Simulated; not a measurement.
# 1T-SiTe2 bilayer (AA) in a perpendicular field, part 2 of 4

Wanted: the out-of-plane response of the 1T-SiTe2 bilayer (AA). A positive field points along +c.

Plane-wave DFT, PBE-D4, built-in PAW (the session's first sound run).

So far. Step 2 (Relaxing the slab): The lattice constant a goes from 3.423 to 3.745 Å.

**3. Atoms held, field 0, start network**

A sawtooth potential applies the field, turning back in the middle of the vacuum. With the dipole correction the typed value is the field outside the slab. The induced dipole is small, so the SCF threshold is tight.

The cell differs from the one that the last finished run ended in (c 48.441 → 27.822 Å).

Contents of input.yaml:

```yaml
crystal:
  lattice:
    - [3.7453729585, 0.0, 0.0]
    - [-1.8726864792, 3.2435881287, 0.0]
    - [0.0, 0.0, 27.8220154175]
  atoms:
    - { symbol: Te, position: [0.6666666667, 0.3333333333, 0.3234848326] }
    - { symbol: Si, position: [0.0, 0.0, 0.3820128601] }
    - { symbol: Te, position: [0.3333333333, 0.6666666667, 0.4404720203] }
    - { symbol: Te, position: [0.6666666667, 0.3333333333, 0.5595279797] }
    - { symbol: Si, position: [0.0, 0.0, 0.6179871399] }
    - { symbol: Te, position: [0.3333333333, 0.6666666667, 0.6765151674] }
kpoints:
  mp_grid: { grid: [18, 18, 1] }
  band_path:
    path: [[0, 0, 0], [0.5, 0, 0], [0.33333333, 0.33333333, 0], [0, 0, 0]]
    npoints: 16
hamiltonian:
  xc: pbe
  dispersion: d4
scf:
  occupations: { method: fermi_dirac, width: 0.02585 }
  convergence: { dr2_threshold: 1.0e-10 }
efield:
  axis: 3
  dipole_correction: true
  ramp_position: 0.97
  ramp_width: 0.06
  amplitude: 0
output:
  dos: { projected: true, e_range: [-6, 5] }
  bader: true
  write_potential: true
  write_density: true
  volumetric_format: npy
  elf: true
```

On the command line:

```bash
$ dft run input.yaml --threads 4 --pin off --max-ram 6144MiB --backend cpu --events-out ev --progress --plain --runs-dir out
```

Numbers of over 12 decimals in the logs are rounded to 6 here.

Output:

```text
[...]
Crystal: 6 atoms, lattice volume = 337.994 Å³
Basis set: ecut = 420 eV, 6633 PW (Γ)
Bands: 44, of which v1, the nominal top of the filled ones, is band 36 counted from 1 (35 counted from 0)
Symmetry: 6 space group operations
k-points: 37 of 324 (time reversal used)
[...]
SCF iter   1: F=—  HF=-29193.559020 eV  |F-HF|=—  |Δ(HF+E_count)|=         —  Δρ=1.59e-3  dr2=1.01e-1  ethr=1.77e-3  p=0.000 e·Å  D=2.41e-13 V/Å  ΔV_dip=-0.00 eV  dr2_dipole=5.53e-6  V_vac-E_F(+/−)=4.46/4.46 eV  ⟨swp⟩=11.0  Hψ=8308  notcnv=0  defer=4
efield: sawtooth ramp at fractional position 0.9700 (set: `efield.ramp_position`, or a place that a band, a saddle search or an elastic batch's reference lends), width 0.0600; the density the first Hamiltonian is built on has a dipole p = 0.000 e·Å; the dipole correction subtracts the counter field D = 2.41e-13 V/Å, which shifts the + side's vacuum level by -0.00 eV against the − side's; the planar-averaged density in the ramp window peaks in size at 5.7e-6 e/Å³
[...]
SCF iter   2: F=—  HF=-29193.556393 eV  |F-HF|=—  |Δ(HF+E_count)|=   2.63e-3  Δρ=1.14e-3  dr2=1.15e-2  ethr=1.40e-4  p=0.000 e·Å  D=7.14e-5 V/Å  ΔV_dip=-0.00 eV  dr2_dipole=7.11e-6  V_vac-E_F(+/−)=4.79/4.79 eV  ⟨swp⟩=3.6  Hψ=3102  notcnv=0  defer=82
[...]
SCF iter  10: F=-29193.553841 eV  HF=-29193.553841 eV  |F-HF|=3.64e-11  |Δ(HF+E_count)|=  5.46e-11  Δρ=8.36e-8  dr2=1.79e-11  ethr=1.00e-12  p=0.000 e·Å  D=3.64e-9 V/Å  ΔV_dip=-0.00 eV  dr2_dipole=1.07e-13  V_vac-E_F(+/−)=4.72/4.72 eV  ⟨swp⟩=9.8  Hψ=6927  notcnv=0
SCF 1 converged in 10 iterations: F = -29193.553841 eV  dr2 = 1.79e-11
[...]
NSCF: frozen V_eff on 49 k-points
efield: sawtooth ramp at fractional position 0.9700 (kept from the solve that this one continues, or follows in the run), width 0.0600; the density the first Hamiltonian is built on has a dipole p = 0.000 e·Å; the dipole correction subtracts the counter field D = 3.64e-9 V/Å, which shifts the + side's vacuum level by -0.00 eV against the − side's; the planar-averaged density in the ramp window peaks in size at 6.4e-6 e/Å³
WARN: The output density's exchange-correlation potential varies sharply where the density is thin. Do not read a vacuum level from v_tot or v_xc, or from such a field of the output density. On a cell that repeats whose density bears no net charge and no dipole along the vacuum's axis use v_es (v_loc + v_h of the components); under efield.dipole_correction with no amplitude use v_es + v_field, which holds any externa [...]
SCF converged after 10 iterations
Free energy (F): -29193.553841 eV
[...]
Internal energy: -29193.545758 eV  (E = F + TS)
E sigma→0 (E₀):  -29193.549800 eV
Entropy (-TS):   -0.008083 eV (-1.347 meV/atom)
Fermi energy:    1.880690 eV
Dipole field:    D = -0.000000 V/Å  (p = -0.000001 e·Å, saw-weighted, corrected)
Work function:   Φ+ = 4.7224 eV   Φ− = 4.7224 eV
Levels:          The Fermi level and band energies are counted from a zero that moves with the ramp; work functions are not
[...]
--- Band table (eV; the first three rows and the last of 37) ---
  k-point 0: bands = [... 32 lower, 1.8740, 1.8740, 1.9494, 1.9494, 3.1730, 3.7426, 5.0502, 5.0671, ... 4 higher]
  k-point 1: bands = [... 32 lower, 1.6788, 1.7252, 1.9757, 2.0562, 3.5269, 3.9658, 4.9605, 5.0593, ... 4 higher]
  k-point 2: bands = [... 32 lower, 1.0990, 1.2092, 2.0515, 2.1598, 3.8853, 4.0018, 4.8122, 5.1223, ... 4 higher]
  k-point 36: bands = [... 32 lower, -0.0570, -0.0570, 0.6426, 0.6426, 2.0187, 2.6933, 5.3936, 5.3936, ... 4 higher]
--- Bader charges: 6 sites ---
  site symbol  charge [e]  shift [e]
     0     Te     -0.3164     0.0021
     1     Si      0.6237     0.0042
     2     Te     -0.3074     0.0021
     3     Te     -0.3074     0.0021
     4     Si      0.6237     0.0042
     5     Te     -0.3164     0.0021
  estimated error of the sums over rays = 4.4e-4 e
```

The job ended after 37 s (4 threads of Intel Xeon Platinum 8259CL at 2.50GHz (Skylake/Cascade Lake), shared host; peak memory 1.1 GiB).

This step gave:

| Property | Result |
| --- | --- |
| energy at zero smearing | -29193.5498 eV |
| work function, upper face | 4.722 eV |
| dipole along the normal | -6.24e-7 e·Å |

Running mean over a fixed 2.8 Å (it still follows the layers) of the planar mean; the ramp of the sawtooth is left out. Electron's electrostatic potential energy less the Fermi level against z:

```tsv
z (Å)	electron's electrostatic potential energy less the Fermi level (eV)
4	4.72
5	4.72
6	4.64
7	3.45
8	1.40
9	-1.90
10	-4.36
11	-4.72
12	-2.94
13	0.370
14	0.537
15	-0.104
16	-3.53
17	-4.99
18	-4.20
19	-1.23
20	1.81
21	3.89
22	4.67
23	4.72
24	4.72
```

The density of states has structure finer than the step of the table below, so its rows give means over 0.2 eV, whole bins alone (the curve runs from -6 to 1.99 eV). Peaks (eV: height): -5.94: 8.18, -3.68: 5.88, -1.92: 6.05, -1.73: 9.68, -1.37: 7.87, -1.15: 7.25, -1.01: 10.5.

Density of states against energy, zero at the Fermi level; means over each step:

```tsv
energy (eV)	density of states (states/eV a cell)
-5.8	0.00341
-5.6	0.980
-5.4	2.18
-5.2	3.45
-5.0	3.46
-4.8	1.96
-4.6	1.88
-4.4	2.19
-4.2	2.71
-4.0	3.18
-3.8	3.46
-3.6	4.56
-3.4	3.81
-3.2	3.73
-3.0	4.61
-2.8	3.83
-2.6	3.16
-2.4	3.23
-2.2	3.39
-2.0	3.71
-1.8	6.21
-1.6	3.16
-1.4	4.98
-1.2	4.39
-1.0	6.94
-0.8	4.04
-0.6	3.52
-0.4	3.13
-0.2	2.73
0.0	3.23
0.2	2.51
0.4	2.02
0.6	2.55
0.8	2.57
1.0	1.94
1.2	1.55
1.4	1.39
1.6	1.18
1.8	1.19
```

Projected DOS per atom over height of the atomic layer and energy from the Fermi level. Layers: Te Si Te Te Si Te from below.

Ten even steps from '0' (0.13 states/eV) to '9' (1.29 states/eV), each cell a mean:
```
000000
000000
111111
222222
111111
404404
404404
606606
909909
616616
927729
513315
323323
544445
434434
445544
333333
112211
111111
333333
111111
000000
```
Columns: height of the atomic layer (Å) from 9 to 18.8 (not evenly spaced); rows upwards: energy from the Fermi level (eV) from -5.96 to 1.96.

Electronic bands along the path, in eV, zero at the Fermi level:

```tsv
point	band 33	band 34	band 35	band 36	band 37	band 38	band 39	band 40
Γ	-0.01	-0.01	0.07	0.07	1.29	1.86	3.17	3.19
halfway	-1.97	-0.98	-0.14	0.04	0.65	0.98	3.45	3.70
M	-2.00	-1.40	-0.72	-0.69	-0.48	-0.19	2.66	2.87
halfway	-1.86	-1.80	-1.39	-1.21	0.57	0.60	3.12	3.44
K	-1.94	-1.94	-1.24	-1.24	0.14	0.81	3.51	3.51
halfway	-1.54	-1.53	-1.08	-0.54	1.51	1.68	3.02	3.18
Γ	-0.01	-0.01	0.07	0.07	1.29	1.86	3.17	3.19
```

Electrostatic potential energy in the ca plane at fractional y = 0.000, with atoms of Si within 0.2 Å of it. With pseudopotentials it is smooth inside the atoms' cores, unlike the true potential.

Ten even steps from '0' (-45 eV) to '9' (7 eV), each cell a mean:
```
99999999999999999999985000379999999999986100
99999999999999999999997523689999999999998533
99999999999999999999888877888899999999888877
99999999999999999988788999988789999988788999
99999999999999999987778999987778999987778999
99999999999999999987788999987789999987788999
99999999999999999998888888888889999998888888
99999999999999999999998656789999999999998755
99999999999999999999986201489999999999987300
99999999999999999999985000279999999999986000
```
Columns run along c (16.0 Å, from fractional 0.07 to 0.64 of the cell; values clipped at the 3rd and 97th percentile), rows up along a (3.7 Å). Atoms in or near the plane, at fractional coordinates: Si at (0.38, 0.00), Si at (0.62, 0.00).

ELF in the ca plane at fractional y = 0.000, with atoms of Si within 0.2 Å of it. It is the smooth field of the valence electrons, not physical close to the nuclei.

Ten even steps from '0' (0.00) to '9' (0.72), each cell a mean:
```
00000000000000000001258555773100000001257644
00000000000000001223479978985432100123469977
00000000000000024677788888987775201467778888
00000000000000247998777544677788412688777644
00000000000001258998776422577789512798776422
00000000000000258998777433677788512798777533
00000000000000135788788766787787311578788766
00000000000000012345679989986553100245679988
00000000000000000112369756884211000011358855
00000000000000000000257465563100000000157555
```
Columns run along c (16.0 Å, from fractional 0.07 to 0.64 of the cell), rows up along a (3.7 Å). Atoms in or near the plane, at fractional coordinates: Si at (0.38, 0.00), Si at (0.62, 0.00).

Valence density in the ca plane at fractional y = 0.000, with atoms of Si within 0.2 Å of it. It is the smooth field of the valence electrons, not physical close to the nuclei.

Ten even steps from '0' (0.00 e/Å³) to '9' (0.43 e/Å³), each cell a mean:
```
00000000000000000011247634763210000001247734
00000000000000000112357878864321000012357877
00000000000000000134566666665532101124566666
00000000000000001257875434567763211246876444
00000000000000001369985323469974211358985323
00000000000000001358975433468974211258986433
00000000000000001245666555566643111235666555
00000000000000000123457777765321100123456777
00000000000000000012357756863211000011247866
00000000000000000001247523763110000001247622
```
Columns run along c (16.0 Å, from fractional 0.07 to 0.64 of the cell), rows up along a (3.7 Å). Atoms in or near the plane, at fractional coordinates: Si at (0.38, 0.00), Si at (0.62, 0.00).

The work function of the upper face is 4.72 eV.

**4. Atoms held, field 0.03 V/Å**

input.yaml: that of step 3 with these lines changed.

```diff
@@ -28,6 +28,4 @@
   ramp_width: 0.06
-  amplitude: 0
+  amplitude: 0.03
 output:
-  dos: { projected: true, e_range: [-6, 5] }
-  bader: true
   write_potential: true
@@ -35,2 +33 @@
   volumetric_format: npy
-  elf: true
```

Output:

```text
[...]
Crystal: 6 atoms, lattice volume = 337.994 Å³
Basis set: ecut = 420 eV, 6633 PW (Γ)
Bands: 44, of which v1, the nominal top of the filled ones, is band 36 counted from 1 (35 counted from 0)
Symmetry: 6 space group operations
k-points: 37 of 324 (time reversal used)
[...]
k-point 0: bands = [... 32 lower, 1.8740, 1.8740, 1.9494, 1.9494, 3.1729, 3.7426, 5.0500, 5.0671, ... 4 higher]
  k-point 1: bands = [... 32 lower, 1.6787, 1.7252, 1.9757, 2.0562, 3.5269, 3.9658, 4.9604, 5.0592, ... 4 higher]
  k-point 2: bands = [... 32 lower, 1.0990, 1.2092, 2.0514, 2.1598, 3.8852, 4.0018, 4.8120, 5.1221, ... 4 higher]
  k-point 36: bands = [... 32 lower, -0.0577, -0.0564, 0.6415, 0.6436, 2.0186, 2.6933, 5.3926, 5.3945, ... 4 higher]
[key lines of the parts left out:]
SCF converged after 11 iterations
Free energy (F): -29193.554218 eV
Fermi energy:    1.880651 eV
Dipole field:    D = 0.013464 V/Å  (p = 0.025149 e·Å, saw-weighted, corrected)
```

Wall time 24 s (4 threads); peak memory 1 GiB.

The dipole is 0.0251 e·Å.

**5. Atoms held, field -0.03 V/Å**

input.yaml: that of step 4 with these lines changed.

```diff
@@ -28,3 +28,3 @@
   ramp_width: 0.06
-  amplitude: 0.03
+  amplitude: -0.03
 output:
```

Output:

```text
[...]
Crystal: 6 atoms, lattice volume = 337.994 Å³
Basis set: ecut = 420 eV, 6633 PW (Γ)
Bands: 44, of which v1, the nominal top of the filled ones, is band 36 counted from 1 (35 counted from 0)
Symmetry: 6 space group operations
k-points: 37 of 324 (time reversal used)
[...]
k-point 0: bands = [... 32 lower, 1.8740, 1.8740, 1.9494, 1.9494, 3.1729, 3.7426, 5.0500, 5.0671, ... 4 higher]
  k-point 1: bands = [... 32 lower, 1.6787, 1.7252, 1.9757, 2.0562, 3.5269, 3.9658, 4.9604, 5.0592, ... 4 higher]
  k-point 2: bands = [... 32 lower, 1.0990, 1.2092, 2.0514, 2.1598, 3.8852, 4.0018, 4.8120, 5.1221, ... 4 higher]
  k-point 36: bands = [... 32 lower, -0.0577, -0.0564, 0.6415, 0.6436, 2.0186, 2.6933, 5.3926, 5.3945, ... 4 higher]
[key lines of the parts left out:]
SCF converged after 11 iterations
Free energy (F): -29193.554218 eV
Fermi energy:    1.880651 eV
Dipole field:    D = -0.013464 V/Å  (p = -0.025149 e·Å, saw-weighted, corrected)
```

Wall time 24 s (4 threads); peak memory 1 GiB; 91 s of CPU time.

The dipole is -0.0251 e·Å.

**6. Single point, field 0.15 V/Å**

input.yaml: that of step 5 with these lines changed.

```diff
@@ -26,5 +26,5 @@
   dipole_correction: true
-  ramp_position: 0.97
-  ramp_width: 0.06
-  amplitude: -0.03
+  ramp_position: 0.9669
+  ramp_width: 0.0661
+  amplitude: 0.15
 output:
```

Output:

```text
[...]
Crystal: 6 atoms, lattice volume = 337.994 Å³
Basis set: ecut = 420 eV, 6633 PW (Γ)
Bands: 44, of which v1, the nominal top of the filled ones, is band 36 counted from 1 (35 counted from 0)
Symmetry: 6 space group operations
k-points: 37 of 324 (time reversal used)
[...]
k-point 0: bands = [... 32 lower, 1.8729, 1.8729, 1.9487, 1.9487, 3.1711, 3.7414, 5.0444, 5.0661, ... 4 higher]
  k-point 1: bands = [... 32 lower, 1.6775, 1.7246, 1.9746, 2.0555, 3.5248, 3.9646, 4.9570, 5.0581, ... 4 higher]
  k-point 2: bands = [... 32 lower, 1.0980, 1.2084, 2.0504, 2.1590, 3.8833, 4.0010, 4.8063, 5.1176, ... 4 higher]
  k-point 36: bands = [... 32 lower, -0.0611, -0.0549, 0.6367, 0.6470, 2.0177, 2.6925, 5.3877, 5.3970, ... 4 higher]
[key lines of the parts left out:]
SCF converged after 11 iterations
Free energy (F): -29193.563272 eV
Fermi energy:    1.879791 eV
Dipole field:    D = 0.067325 V/Å  (p = 0.125754 e·Å, saw-weighted, corrected)
```

Elapsed: 24 s, on 4 threads; peak memory 1 GiB.

The dipole is 0.126 e·Å.

**7. Single point, field 0.25 V/Å**

input.yaml: that of step 6 with these lines changed.

```diff
@@ -28,3 +28,3 @@
   ramp_width: 0.0661
-  amplitude: 0.15
+  amplitude: 0.25
 output:
```

Output:

```text
[...]
Crystal: 6 atoms, lattice volume = 337.994 Å³
Basis set: ecut = 420 eV, 6633 PW (Γ)
Bands: 44, of which v1, the nominal top of the filled ones, is band 36 counted from 1 (35 counted from 0)
Symmetry: 6 space group operations
k-points: 37 of 324 (time reversal used)
[...]
k-point 0: bands = [... 32 lower, 1.8708, 1.8708, 1.9473, 1.9473, 3.1676, 3.7390, 5.0288, 5.0641, ... 4 higher]
  k-point 1: bands = [... 32 lower, 1.6752, 1.7234, 1.9726, 2.0540, 3.5207, 3.9623, 4.9487, 5.0553, ... 4 higher]
  k-point 2: bands = [... 32 lower, 1.0960, 1.2069, 2.0484, 2.1575, 3.8797, 3.9993, 4.7939, 5.1065, ... 4 higher]
  k-point 36: bands = [... 32 lower, -0.0651, -0.0548, 0.6318, 0.6489, 2.0157, 2.6910, 5.3821, 5.3977, ... 4 higher]
[key lines of the parts left out:]
SCF converged after 11 iterations
Free energy (F): -29193.580040 eV
Fermi energy:    1.878053 eV
Dipole field:    D = 0.112221 V/Å  (p = 0.209614 e·Å, saw-weighted, corrected)
```

Wall time 24 s (4 threads); peak memory 1 GiB.

The dipole is 0.210 e·Å.

**8. Single point, field -0.25 V/Å**

input.yaml: that of step 7 with these lines changed.

```diff
@@ -28,4 +28,6 @@
   ramp_width: 0.0661
-  amplitude: 0.25
+  amplitude: -0.25
 output:
+  dos: { projected: true, e_range: [-6, 5] }
+  bader: true
   write_potential: true
@@ -33 +35,2 @@
   volumetric_format: npy
+  elf: true
```

Output:

```text
[...]
Crystal: 6 atoms, lattice volume = 337.994 Å³
Basis set: ecut = 420 eV, 6633 PW (Γ)
Bands: 44, of which v1, the nominal top of the filled ones, is band 36 counted from 1 (35 counted from 0)
Symmetry: 6 space group operations
k-points: 37 of 324 (time reversal used)
[...]
k-point 36: bands = [... 32 lower, -0.0655, -0.0552, 0.6314, 0.6485, 2.0153, 2.6906, 5.3818, 5.3974, ... 4 higher]
--- Bader charges: 6 sites ---
  site symbol  charge [e]  shift [e]
     0     Te     -0.2983     0.0021
     1     Si      0.6220     0.0042
     2     Te     -0.3077     0.0021
     3     Te     -0.3071     0.0022
     4     Si      0.6253     0.0042
     5     Te     -0.3343     0.0021
  estimated error of the sums over rays = 5.1e-4 e
[key lines of the parts left out:]
SCF converged after 11 iterations
Free energy (F): -29193.580040 eV
Fermi energy:    1.877670 eV
Dipole field:    D = -0.112221 V/Å  (p = -0.209614 e·Å, saw-weighted, corrected)
```

Wall time 38 s (4 threads); peak memory 1.1 GiB.

The dipole is -0.210 e·Å.

**9. Response, atoms held**

This step: plane-wave DFT, PBE-D4, built-in PAW; response to a field along the normal, atoms held.

The dipoles give the slope, and the difference of two potentials shows where the field is screened.

This step gave:

```
equivalent conductor thickness p/(ε₀AE) : 12.49 Å
distance between the outer atoms        : 9.822 Å
```

The dipole of the cell by applied field:

```tsv
applied field (V/Å)	dipole of the cell (e·Å)
-0.250	-0.210
-0.030	-0.0251
0.000	-6.2e-7
0.030	0.0251
0.150	0.126
0.250	0.210
```

Local field over the applied field, running mean. From the potentials at -0.03 and 0.03 V/Å; running mean over 2.5 Å. Table of local field over applied field by z:

```tsv
z (Å)	local field over applied field
4.5	0.997
5.0	0.991
5.5	0.976
6.0	0.939
6.5	0.860
7.0	0.726
7.5	0.560
8.0	0.385
8.5	0.220
9.0	0.0954
9.5	0.0375
10.0	0.0161
10.5	0.00777
11.0	0.00929
11.5	0.0108
12.0	0.00302
12.5	-0.00131
13.0	0.00139
13.5	0.00304
14.0	0.00293
14.5	0.00284
15.0	1.9e-4
15.5	-9.5e-4
16.0	0.00625
16.5	0.0114
17.0	0.00793
17.5	0.00939
18.0	0.0219
18.5	0.0516
19.0	0.132
19.5	0.276
20.0	0.447
20.5	0.621
21.0	0.779
21.5	0.894
22.0	0.956
22.5	0.983
23.0	0.994
23.5	0.998
```

Electrons, planar mean, per unit field. Induced electron density against z:

```tsv
z (Å)	induced electron density (e/Å³ per V/Å)
4.5	1.3e-5
5.0	4.0e-5
5.5	1.1e-4
6.0	3.1e-4
6.5	7.6e-4
7.0	0.00171
7.5	0.00302
8.0	0.00296
8.5	0.00114
9.0	8.7e-4
9.5	5.4e-4
10.0	-4.8e-4
10.5	-4.8e-4
11.0	3.8e-4
11.5	1.9e-4
12.0	6.5e-5
12.5	9.0e-5
13.0	-1.8e-4
13.5	-2.3e-4
14.0	5.4e-5
14.5	2.8e-4
15.0	6.0e-5
15.5	-1.0e-4
16.0	-6.2e-5
16.5	-3.3e-4
17.0	-1.5e-4
17.5	7.1e-4
18.0	2.3e-5
18.5	-5.9e-4
19.0	-9.8e-4
19.5	-0.00165
20.0	-0.00332
20.5	-0.00258
21.0	-0.00130
21.5	-5.5e-4
22.0	-2.2e-4
22.5	-7.9e-5
23.0	-2.7e-5
23.5	-9.0e-6
```

By hand: between -0.03 and 0.03 V/Å the dipole changes by 0.05030 e·Å, a slope of 0.8383 e·Å²/V. A perfect conductor of thickness t has p = ε₀AEt, so t = 180.95 × 0.8383 / 12.148 = 12.49 Å (e/ε₀ = 180.95 V·Å, A in Å²).

The induced dipole is that of a conductor 12.49 Å thick.

(Part 2 of 4 ends here.)

[Logs are printed without paths, hosts, clocks, repeated set-up lines and the standing remarks that a program may print on its own settings, such as how far it seeks lower states.]

[Hosts, paths, dates, database ids (printed as entryN), source tags and the programs' standing remarks are cut or masked in the printed files.]

[Maps of the electrostatic potential energy from the program leave out the sawtooth potential of an applied field or a dipole correction, so their vacuum need not be flat; planar profiles and work functions include it.]

[The density of states shown here was stored with 400 of the rows of the run's finer table, so its peaks can read low, often by over a quarter, or be missed, and its means over a window can be off by a tenth or more.]
